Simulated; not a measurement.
## Lattice dynamics of KCl (model cell, started as layered BN type)

Task: relax KCl (model cell, started as layered BN type), then find its harmonic phonons.

Main program and level: unnamed code; DFT PBEsol, scalar-relativistic, plane waves, PAW.

The structure was built from a prototype and need not be the compound's stable phase.

## Step 1: The starting structure

It takes space group P6_3/mmc (No. 194, hexagonal). The conventional cell has a = 5.083 Å, b = 5.083 Å, c = 7.337 Å, α = 90.00°, β = 90.00°, γ = 120.00°. Nearest to K lie 5 Cl at 2.93 to 3.67 Å. Nearest to Cl lie 5 K at 2.93 to 3.67 Å. Farther neighbours and most contacts between anions are not listed.

## Step 2: Bringing the structure to rest

Harmonic phonons are second derivatives at a point where the forces vanish, and they are wanted at zero stress, so atoms and cell are relaxed first.

input.yaml

```yaml
crystal:
  lattice:
    - [5.08322, 0.0, 0.0]
    - [-2.54161, 4.4022, 0.0]
    - [0.0, 0.0, 7.337]
  atoms:
    - { symbol: K, position: [0.333333, 0.666667, 0.25] }
    - { symbol: K, position: [0.666667, 0.333333, 0.75] }
    - { symbol: Cl, position: [0.666667, 0.333333, 0.25] }
    - { symbol: Cl, position: [0.333333, 0.666667, 0.75] }
kpoints:
  mp_grid: { grid: [6, 6, 4] }
hamiltonian:
  xc: pbesol
scf:
  occupations: { method: gaussian, width: 0.02 }
output:
  forces: true
  stress: true
  eigenvalues: true
  write_density: true
  write_potential: true
  elf: true
  volumetric_format: npy
relax:
  adjacent_minimum: "off"
  f_tol: 0.005
  max_steps: 80
  cell: { stress_tol: 0.05 }
```

Command:

```sh
$ dft run input.yaml --threads 4 --pin off --max-ram 7168MiB --backend cpu --events-out ev --progress --plain --runs-dir out
```

Numbers of over 12 decimals in the logs are rounded to 6 here.

Output:

```text
Warning: the atoms were moved onto the symmetric positions of the space group found under crystal.symmetry.tolerance 1.0e-5 (fractional; no operation is sought that the atoms, as they stand in a round, miss by more than twice it, and no atom is moved by as much as it), and the run uses the moved positions. Before a round's move an operation carried an atom to 5.08e-6 Å from where it should land, the largest such dist [...]
Engine: dft, x86_64-unknown-linux-gnu
Pseudopotentials: kind: paw
Pseudopotential: K, paw, valence charge 9, recommended cutoff 420 eV (normal), K.paw
Pseudopotential: Cl, paw, valence charge 7, recommended cutoff 420 eV (normal), Cl.paw
Functional definition: PBEsol
  exchange = pbesol_x
  correlation = pbesol_c
Crystal: 4 atoms, lattice volume = 164.183 Å³
Basis set: ecut = 420 eV, 3211 PW (Γ), exchange–correlation on 72×72×100 points (8 copies of the dense FFT grid, shifted against one another)
Bands: 20, of which v1, the nominal top of the filled ones, is band 16 counted from 1 (15 counted from 0)
Symmetry: 24 space group operations
Space group: P63/mmc (ITA 194), of the structure as read, at distance tolerance 5.5e-5 Å
k-points: 21 of 144
Non-local potential: K, projectors of the file, l = 0: 3, l = 1: 2, l = 2: 2
Non-local potential: Cl, projectors of the file, l = 0: 2, l = 1: 2, l = 2: 2
PAW form: soft (Blöchl's): semilocal exchange-correlation on the pseudo side does not see the compensation charge
PAW frozen core: K, regenerated for the run's functional, and the local potential with it (the file was generated under x = pbe(κ = 0.804, μ = 0.219515), c = pbe(β = 0.066725))
PAW frozen core: Cl, regenerated for the run's functional, and the local potential with it (the file was generated under x = pbe(κ = 0.804, μ = 0.219515), c = pbe(β = 0.066725))
PAW one-centre angular grid: K, 110 points (default); XC on 64 Gauss nodes
PAW one-centre angular grid: Cl, 110 points (default); XC on 64 Gauss nodes
Initial density: superposition of atomic densities (neutral atoms: chi_scale 0, normalization atom), corrected by the library's trained network
Initial wavefunctions: pseudopotential atomic-orbital guess
Functional: x = pbesol(κ = 0.804, μ = 0.123457), c = pbesol(β = 0.046)
SCF iter   1: F=—  HF=-5161.004853 eV  |F-HF|=—  |Δ(HF+E_count)|=         —  Δρ=2.24e-3  dr2=1.01e-2  ethr=1.77e-3  ⟨swp⟩=7.9  Hψ=2375  notcnv=0
preconditioner: auto → Resta (q_TF=auto, 2.077 Å⁻¹)  ε∞=2.2  [insulator: Δε(μ)=4.539 eV  Ē_g=13.738 eV  σ=0.020 eV  W_gap=1.00  n_scr=22 (ndim 8)  ℏωp=15.3 eV  f_vac=0.267  D(μ)=0.00/eV (n_scr^D=0)  ε∞_Penn≈2.2]
SCF iter   2: F=—  HF=-5161.001126 eV  |F-HF|=—  |Δ(HF+E_count)|=   3.73e-3  Δρ=7.81e-4  dr2=7.37e-4  ethr=3.15e-5  ⟨swp⟩=2.8  Hψ=902  notcnv=0
SCF iter   3: F=—  HF=-5161.001167 eV  |F-HF|=—  |Δ(HF+E_count)|=   4.10e-5  Δρ=2.51e-4  dr2=5.86e-5  ethr=2.30e-6  ⟨swp⟩=2.0  Hψ=624  notcnv=0
SCF iter   4: F=—  HF=-5161.001234 eV  |F-HF|=—  |Δ(HF+E_count)|=   6.68e-5  Δρ=2.20e-5  dr2=1.21e-6  ethr=1.83e-7  ⟨swp⟩=2.0  Hψ=627  notcnv=0
SCF iter   5: F=—  HF=-5161.001239 eV  |F-HF|=—  |Δ(HF+E_count)|=   4.91e-6  Δρ=9.28e-6  dr2=1.31e-7  ethr=3.79e-9  ⟨swp⟩=2.0  Hψ=700  notcnv=0
SCF iter   6: F=-5161.001239 eV  HF=-5161.001239 eV  |F-HF|=2.60e-8  |Δ(HF+E_count)|=   3.96e-8  Δρ=2.45e-6  dr2=1.33e-8  ethr=3.13e-10  ⟨swp⟩=9.9  Hψ=2969  notcnv=0
SCF 1 converged in 6 iterations: F = -5161.001239 eV  dr2 = 1.33e-8
  greatest PAW one-centre occupation: 0.987 electrons in one spin orbital (limit 2), on the K atom at site 1 (counted from 0), in its partial waves of l = 0
relax step   1: F+E_penalty+E_count = -5161.00123859 eV  Δ(F+E_penalty+E_count) = +0.000e0 eV  max|allowed force component| = 3.816e-17 eV/Å  Δτ_max = 0.0000 Å  P = +0.018 GPa  Ω = 164.183 Å³  (6 SCF iters, dr2 threshold 1.00e-7 eV, accepted)
Crystal: 4 atoms, lattice volume = 160.887 Å³
Basis set: ecut = 420 eV, 3113 PW (Γ), exchange–correlation on 72×72×100 points (8 copies of the dense FFT grid, shifted against one another)
Initial density: handed on by an earlier stage of this run
Initial wavefunctions: those handed on with the density
iter 1 solved again at ethr=1.26e-5 eV; its pass at ethr=3.10e-3 eV (dr2=4.04e-3 eV) is discarded
SCF iter   1: F=—  HF=-5161.099197 eV  |F-HF|=—  |Δ(HF+E_count)|=         —  Δρ=1.21e-3  dr2=4.05e-3  ethr=1.26e-5  ⟨swp⟩=2.1  Hψ=3045  notcnv=0
preconditioner: auto → Resta (q_TF=auto, 2.084 Å⁻¹)  ε∞=2.3  [insulator: Δε(μ)=4.620 eV  Ē_g=13.812 eV  σ=0.020 eV  W_gap=1.00  n_scr=22 (ndim 8)  ℏωp=15.5 eV  f_vac=0.253  D(μ)=0.00/eV (n_scr^D=0)  ε∞_Penn≈2.3]
SCF iter   2: F=—  HF=-5161.098300 eV  |F-HF|=—  |Δ(HF+E_count)|=   8.98e-4  Δρ=5.60e-4  dr2=7.84e-4  ethr=1.26e-5  ⟨swp⟩=2.0  Hψ=616  notcnv=0
SCF iter   3: F=—  HF=-5161.098224 eV  |F-HF|=—  |Δ(HF+E_count)|=   7.58e-5  Δρ=1.78e-4  dr2=1.08e-4  ethr=2.45e-6  ⟨swp⟩=2.1  Hψ=584  notcnv=0
SCF iter   4: F=—  HF=-5161.098218 eV  |F-HF|=—  |Δ(HF+E_count)|=   6.28e-6  Δρ=3.62e-5  dr2=3.20e-6  ethr=3.39e-7  ⟨swp⟩=2.4  Hψ=735  notcnv=0
SCF iter   5: F=-5161.098224 eV  HF=-5161.098223 eV  |F-HF|=4.30e-7  |Δ(HF+E_count)|=   5.76e-6  Δρ=9.20e-6  dr2=1.72e-7  ethr=1.25e-9  ⟨swp⟩=11.5  Hψ=3203  notcnv=0
SCF 2 converged in 5 iterations: F = -5161.098224 eV  dr2 = 1.72e-7
relax step   2: F+E_penalty+E_count = -5161.09822383 eV  Δ(F+E_penalty+E_count) = -9.699e-2 eV  max|allowed force component| = 5.551e-17 eV/Å  Δτ_max = 0.0000 Å  P = -0.226 GPa  Ω = 160.887 Å³  energy of the carried Pulay correction = +6.509e-6 eV  (5 SCF iters, dr2 threshold 4.00e-7 eV, accepted)
Crystal: 4 atoms, lattice volume = 155.270 Å³
Basis set: ecut = 420 eV, 3065 PW (Γ), exchange–correlation on 72×72×100 points (8 copies of the dense FFT grid, shifted against one another)
iter 1 solved again at ethr=2.02e-5 eV; its pass at ethr=3.10e-3 eV (dr2=6.46e-3 eV) is discarded
SCF iter   1: F=—  HF=-5161.201437 eV  |F-HF|=—  |Δ(HF+E_count)|=         —  Δρ=1.52e-3  dr2=6.79e-3  ethr=2.02e-5  ⟨swp⟩=2.0  Hψ=3027  notcnv=0
preconditioner: auto → Resta (q_TF=auto, 2.097 Å⁻¹)  ε∞=2.3  [insulator: Δε(μ)=4.685 eV  Ē_g=13.867 eV  σ=0.020 eV  W_gap=1.00  n_scr=22 (ndim 8)  ℏωp=15.8 eV  f_vac=0.244  D(μ)=0.00/eV (n_scr^D=0)  ε∞_Penn≈2.3]
SCF iter   2: F=—  HF=-5161.199766 eV  |F-HF|=—  |Δ(HF+E_count)|=   1.67e-3  Δρ=7.24e-4  dr2=1.42e-3  ethr=2.02e-5  ⟨swp⟩=2.0  Hψ=630  notcnv=0
SCF iter   3: F=—  HF=-5161.199593 eV  |F-HF|=—  |Δ(HF+E_count)|=   1.73e-4  Δρ=2.24e-4  dr2=1.70e-4  ethr=4.44e-6  ⟨swp⟩=3.0  Hψ=791  notcnv=0
SCF iter   4: F=—  HF=-5161.199625 eV  |F-HF|=—  |Δ(HF+E_count)|=   3.15e-5  Δρ=4.59e-5  dr2=6.71e-6  ethr=5.31e-7  ⟨swp⟩=2.0  Hψ=596  notcnv=0
SCF iter   5: F=-5161.199640 eV  HF=-5161.199639 eV  |F-HF|=1.20e-6  |Δ(HF+E_count)|=   1.45e-5  Δρ=9.99e-6  dr2=2.94e-7  ethr=1.25e-9  ⟨swp⟩=8.8  Hψ=3305  notcnv=0
SCF 3 converged in 5 iterations: F = -5161.199640 eV  dr2 = 2.94e-7
relax step   3: F+E_penalty+E_count = -5161.19964045 eV  Δ(F+E_penalty+E_count) = -1.014e-1 eV  max|allowed force component| = 4.626e-17 eV/Å  Δτ_max = 0.0000 Å  P = -0.213 GPa  Ω = 155.270 Å³  energy of the carried Pulay correction = +2.047e-5 eV  (5 SCF iters, dr2 threshold 4.00e-7 eV, accepted)
[...]
relax step   4: F+E_penalty+E_count = -5161.26904717 eV  Δ(F+E_penalty+E_count) = -6.941e-2 eV  max|allowed force component| = 3.701e-17 eV/Å  Δτ_max = 0.0000 Å  P = +0.055 GPa  Ω = 149.734 Å³  energy of the carried Pulay correction = +3.492e-5 eV  (6 SCF iters, dr2 threshold 4.00e-7 eV, accepted)
[...]
relax step   5: F+E_penalty+E_count = -5161.27927987 eV  Δ(F+E_penalty+E_count) = -1.023e-2 eV  max|allowed force component| = 5.260e-17 eV/Å  Δτ_max = 0.0000 Å  P = -0.105 GPa  Ω = 151.697 Å³  energy of the carried Pulay correction = +2.591e-5 eV  (5 SCF iters, dr2 threshold 4.00e-7 eV, accepted)
[...]
relax step   6: F+E_penalty+E_count = -5161.27988004 eV  Δ(F+E_penalty+E_count) = -6.002e-4 eV  max|allowed force component| = 5.551e-17 eV/Å  Δτ_max = 0.0000 Å  P = +0.002 GPa  Ω = 150.453 Å³  energy of the carried Pulay correction = +3.037e-5 eV  (5 SCF iters, dr2 threshold 5.31e-8 eV, accepted)
Basis set: ecut = 420 eV, 2955 PW (Γ), exchange–correlation on 72×72×90 points (8 copies of the dense FFT grid, shifted against one another)
Initial wavefunctions: pseudopotential atomic-orbital guess (no wavefunctions were taken with the density)
iter 1 solved again at ethr=6.12e-7 eV; its pass at ethr=3.10e-3 eV (dr2=1.96e-4 eV) is discarded
SCF iter   1: F=—  HF=-5161.279892 eV  |F-HF|=—  |Δ(HF+E_count)|=         —  Δρ=4.27e-5  dr2=2.77e-7  ethr=6.12e-7  ⟨swp⟩=3.0  Hψ=3276  notcnv=0
eigensolver tolerance schedule: the retry pair's looser diagonalisation over-reported the residual by 706.74 of it (diagonalisation noise at 0.16 of the residual, at the tolerance the schedule requests for it); recorded, not acted on — ethr = c·dr2/N_el stays at c = 1.0e-1
preconditioner: auto → Resta (q_TF=auto, 2.108 Å⁻¹)  ε∞=2.3  [insulator: Δε(μ)=4.806 eV  Ē_g=13.935 eV  σ=0.020 eV  W_gap=1.00  n_scr=22 (ndim 8)  ℏωp=16.0 eV  f_vac=0.248  D(μ)=0.00/eV (n_scr^D=0)  ε∞_Penn≈2.3]
SCF iter   2: F=—  HF=-5161.279878 eV  |F-HF|=—  |Δ(HF+E_count)|=   1.49e-5  Δρ=2.16e-5  dr2=7.57e-8  ethr=8.64e-10  ⟨swp⟩=2.0  Hψ=756  notcnv=0
SCF iter   3: F=—  HF=-5161.279883 eV  |F-HF|=—  |Δ(HF+E_count)|=   5.21e-6  Δρ=1.95e-6  dr2=4.36e-9  ethr=2.37e-10  ⟨swp⟩=2.0  Hψ=714  notcnv=0
SCF iter   4: F=—  HF=-5161.279883 eV  |F-HF|=—  |Δ(HF+E_count)|=   8.17e-9  Δρ=5.44e-7  dr2=6.90e-10  ethr=1.36e-11  ⟨swp⟩=2.5  Hψ=729  notcnv=0
SCF iter   5: F=—  HF=-5161.279883 eV  |F-HF|=—  |Δ(HF+E_count)|=   3.98e-9  Δρ=3.19e-7  dr2=1.10e-10  ethr=2.16e-12  ⟨swp⟩=2.0  Hψ=749  notcnv=0
SCF iter   6: F=-5161.279883 eV  HF=-5161.279883 eV  |F-HF|=1.82e-12  |Δ(HF+E_count)|=  1.00e-10  Δρ=1.57e-7  dr2=2.33e-11  ethr=1.00e-12  ⟨swp⟩=5.3  Hψ=1862  notcnv=0
SCF 7 converged in 6 iterations: F = -5161.279883 eV  dr2 = 2.33e-11
relax step   7: F+E_penalty+E_count = -5161.27988274 eV  Δ(F+E_penalty+E_count) = -2.699e-6 eV  max|allowed force component| = 3.701e-17 eV/Å  Δτ_max = 0.0000 Å  P = +0.003 GPa  Ω = 150.453 Å³  stress off target by 1.32e-2 GPa  SCF on the basis re-selected at this cell (its energy is not comparable with the rows above)  (6 SCF iters)
basis re-selected at this cell: Δ(F+E_penalty+E_count) = -2.699e-6 eV, ΔP = +0.002 GPa vs the last step (what re-selecting the basis moved, of the pressure what is left beyond the Pulay correction that the steps carried, after the strain that the cell walked since its last selection, with what the two solves' SCF thresholds leave and, on support functions, any second-order correction that the steps lacked; it is no measure of the basis error at this ecutwfc). The dense FFT grid was sized anew with the basis: this SCF ran on 36×36×45 points, the steps before it on 36×36×50, so part of this shift can come from that change (see relax.cell in the input reference). [rest of the remark cut]
SCF converged after 6 iterations
Free energy (F): -5161.279883 eV
Harris-Foulkes:  -5161.279883 eV  (|F-HF|=1.82e-12)
Internal energy: -5161.279883 eV  (E = F + TS)
E sigma→0 (E₀):  -5161.279883 eV
Fermi energy:    2.029940 eV
--- Per-component energies (eV) ---
  E_band       = -302.229642
  E_kinetic    = 830.811523
  E_local      = -2001.670864  (includes V_loc(G=0)·N_el)
  E_nonlocal   = 84.856152
  E_hartree    = 704.270502
  E_xc         = -479.903095
  E_vxc        = -571.326121  (∫ρ·V_xc dr)
  E_paw        = -2807.287873  (= ΣΔE_a)
  E_vpaw       = -53.441575  (= ΣTr[D̂ρ^β])
  E_aug_tail   = 0.000180  (compensation charges beyond the density's cutoff)
  E_ewald      = -1492.729042
  E_core_change = 0.372635  (= ΣΔE_core)
  E_smearing   = -0.000000  (= −TS)
  E_closure    = -0.000000  (closes the sum)
  Σ components = -5161.279883   (vs F -5161.279883, Δ=0.00e0)
--- Forces (eV/Å), atoms counted from 1 ---
  atom   1  K     -0.00000000    -0.00000000     0.00000000
  atom   2  K      0.00000000     0.00000000    -0.00000000
  atom   3  Cl     0.00000000     0.00000000    -0.00000000
  atom   4  Cl    -0.00000000    -0.00000000     0.00000000
  max |Σ_I F_I| component: 1.39e-17 eV/Å
--- Stress (GPa, compression-positive) ---
       -0.001509       0.000000      -0.000000
        0.000000      -0.001509      -0.000000
       -0.000000      -0.000000       0.013191
  P = ⅓ Tr σ = 0.0034 GPa (0.034 kbar)
--- Band table (eV; the first three rows and the last of 21) ---
  k-point 0: bands = [... 12 lower, -0.8288, -0.6755, -0.6755, -0.3733, 4.4331, 7.7174, 7.7174, 7.7649]
  k-point 1: bands = [... 12 lower, -0.8163, -0.7089, -0.7089, -0.6509, 4.8347, 6.8935, 8.0996, 8.0996]
  k-point 2: bands = [... 12 lower, -0.7729, -0.7729, -0.7729, -0.7729, 5.7404, 5.7404, 9.0584, 9.0584]
  k-point 20: bands = [... 12 lower, -0.7442, -0.7442, -0.6374, -0.6374, 6.4800, 6.4800, 8.3021, 8.3021]
--- Relaxed structure (6 steps of the walk, 6 accepted, 1 SCFs on fresh bases) ---
  F+E_penalty+E_count = -5161.27988274 eV   max|allowed force component| = 3.701e-17 eV/Å   (the final SCF, on the basis selected at the relaxed cell)
  cell:  # Å, volume = 150.4527 Å³
    - [5.299713, 0, 0]
    - [-2.649857, 4.589686, 0]
    - [0, 0, 6.185355]
  atoms:
    - { symbol: K, position: [0.333333, 0.666667, 0.250000] }
    - { symbol: K, position: [0.666667, 0.333333, 0.750000] }
    - { symbol: Cl, position: [0.666667, 0.333333, 0.250000] }
    - { symbol: Cl, position: [0.333333, 0.666667, 0.750000] }
```

The job ended after 6.5 s (4 threads of Intel Xeon Platinum 8488C (Sapphire Rapids), shared host; peak memory 0.53 GiB; 23 s of CPU time).

The steps of the relaxation:

```tsv
step	energy less that of the first step (eV)	largest force component (eV/Å)	pressure (GPa)	volume (Å³)
1	0.0000	0.0000	0.02	164.18
2	-0.0970	0.0000	-0.23	160.89
3	-0.1984	0.0000	-0.21	155.27
4	-0.2678	0.0000	0.06	149.73
5	-0.2780	0.0000	-0.11	151.70
6	-0.2786	0.0000	0.00	150.45
7*	-0.2786	0.0000	0.00	150.45
```

Relaxation steps marked * repeat the geometry before them on a plane-wave basis chosen anew for their cell, so energy and pressure can jump there.

Forces are held to the 24 operations that the run works with; a distortion that breaks them can't arise in this run.

```tsv
cell as run	before	after	change
a (Å)	5.083	5.300	+4.3 %
b (Å)	5.083	5.300	+4.3 %
c (Å)	7.337	6.185	-15.7 %
volume (Å³/atom)	41.05	37.61	-8.4 %
```

This step gave:

* pressure: 0.003391 GPa
* gap on the k-mesh: 4.806 eV
* volume per atom: 37.61 Å³
* direct gap on mesh: 4.806 eV

ELF in the ac plane at fractional y = 0.333, with atoms of K and Cl within 0.2 Å of it. It is the smooth field of the valence electrons, not physical close to the nuclei.

Ten even steps from '_' (0.00) to '@' (0.87), each cell a mean:
```
____....__________......______
__--==--::____::++%%%%##==____
..==++++--____++@@@@@@@@%%--__
..++****--__..##@@%%##@@@@==__
..++****--__..##@@%%##@@@@==__
..==++++--____++@@@@@@@@%%--__
__::==--..____..++##%%**--____
____....__________......______
______________..::----::::..__
____________--**%%%%%%%%##++..
__________..++%%@@@@@@@@@@##--
__________..##@@@@%%##@@@@%%==
__________..##@@@@**--%%@@@@++
__________..**@@@@%%##@@@@%%==
__________..++%%@@@@@@@@@@##--
____________--**%%%%%%%%##++..
______________..::::::::::..__
```
Columns run along a (5.3 Å), rows up along c (6.2 Å). Atoms in or near the plane, at fractional coordinates: K at (0.67, 0.75), Cl at (0.67, 0.25).

Electrostatic potential energy in the ac plane at fractional y = 0.333, with atoms of K and Cl within 0.2 Å of it. With pseudopotentials it is smooth inside the atoms' cores, unlike the true potential.

Ten even steps from '_' (-46 eV) to '@' (6 eV), each cell a mean:
```
@@@@@@@@@@@@@@@@@@@@@@@@@@@@@@
@@@@@@@@@@@@@@@@%%##**##%%@@@@
@@@@@@@@@@@@@@%%++::::--##@@@@
@@@@@@@@@@@@@@##--____..++%%@@
@@@@@@@@@@@@@@##--____..++%%@@
@@@@@@@@@@@@@@%%++::::==##@@@@
@@@@@@@@@@@@@@@@%%######%%@@@@
@@@@@@@@@@@@@@@@@@@@@@@@@@@@@@
@@@@@@@@@@@@@@@@@@@@@@@@@@@@@@
@@@@@@@@@@@@@@@@@@@@@@@@@@@@@@
@@@@@@@@@@@@@@@@%%++==**@@@@@@
@@@@@@@@@@@@@@%%==____..**@@@@
@@@@@@@@@@@@@@%%--______++@@@@
@@@@@@@@@@@@@@%%==____::##@@@@
@@@@@@@@@@@@@@@@%%++==**@@@@@@
@@@@@@@@@@@@@@@@@@@@@@@@@@@@@@
@@@@@@@@@@@@@@@@@@@@@@@@@@@@@@
```
Columns run along a (5.3 Å; values clipped at the 3rd and 97th percentile), rows up along c (6.2 Å). Atoms in or near the plane, at fractional coordinates: K at (0.67, 0.75), Cl at (0.67, 0.25).

Valence density in the ac plane at fractional y = 0.333, with atoms of K and Cl within 0.2 Å of it. It is the smooth field of the valence electrons, not physical close to the nuclei.

Ten even steps from '0' (0.0 e/Å³) to '9' (4.1 e/Å³), each cell a mean:
```
000000000000000
000000000111000
000000002564100
000000014997200
000000014997200
000000002564100
000000000111000
000000000000000
000000000000000
000000000010000
000000001232100
000000013333200
000000013203200
000000013333200
000000001232100
000000000010000
000000000000000
```
Columns run along a (5.3 Å), rows up along c (6.2 Å). Atoms in or near the plane, at fractional coordinates: K at (0.67, 0.75), Cl at (0.67, 0.25).

In this step the volume went from 41.05 to 37.61 Å³/atom.

## Step 3: Bringing the structure to rest

The relaxation is repeated from its end on the same settings, as a check that it has come to rest.

input.yaml, the sections that differ from step 2:

```yaml
crystal:
  lattice:
    - [5.2997134009, 0.0, 0.0]
    - [-2.6498567004, 4.5896864379, 0.0]
    - [0.0, 0.0, 6.1853552145]
  atoms:
    - { symbol: K, position: [0.3333333333, 0.6666666667, 0.25] }
    - { symbol: K, position: [0.6666666667, 0.3333333333, 0.75] }
    - { symbol: Cl, position: [0.6666666667, 0.3333333333, 0.25] }
    - { symbol: Cl, position: [0.3333333333, 0.6666666667, 0.75] }
# kpoints, hamiltonian, scf, output, relax: as in step 2
```

Output:

```text
[...]
Crystal: 4 atoms, lattice volume = 150.453 Å³
Basis set: ecut = 420 eV, 2955 PW (Γ), exchange–correlation on 72×72×90 points (8 copies of the dense FFT grid, shifted against one another)
Bands: 20, of which v1, the nominal top of the filled ones, is band 16 counted from 1 (15 counted from 0)
Symmetry: 24 space group operations
[...]
k-points: 21 of 144
[...]
--- Relaxed structure (1 steps of the walk, 1 accepted, 1 SCFs on fresh bases) ---
[...]
cell:  # Å, volume = 150.4527 Å³
    - [5.299713, -2.8867577201928724e-11, 0.0]
    - [-2.649857, 4.589686, 0.0]
    - [0.0, 0.0, 6.1853552145]
  atoms:
    - { symbol: K, position: [0.333333, 0.666667, 0.25] }
    - { symbol: K, position: [0.666667, 0.333333, 0.75] }
    - { symbol: Cl, position: [0.666667, 0.333333, 0.25] }
    - { symbol: Cl, position: [0.333333, 0.666667, 0.75] }
[key lines of the parts left out:]
SCF converged after 5 iterations
Free energy (F): -5161.279883 eV
Fermi energy:    2.029932 eV
P = ⅓ Tr σ = 0.0034 GPa (0.034 kbar)
```

Wall time 1.8 s (4 threads); peak memory 0.49 GiB.

Little changed from the start: no atom moved by 0.005 Å and no cell edge by 0.1 %.

This step gave:

```
pressure : 0.003399 GPa
```

In this step the volume went from 37.61 to 37.61 Å³/atom.

[end of part 1 of 3]

[Logs are printed without paths, hosts, clocks, repeated set-up lines and the standing remarks that a program may print on its own settings, such as how far it seeks lower states.]

[Hosts, paths, dates, database ids (printed as entryN), source tags and the programs' standing remarks are cut or masked in the printed files.]
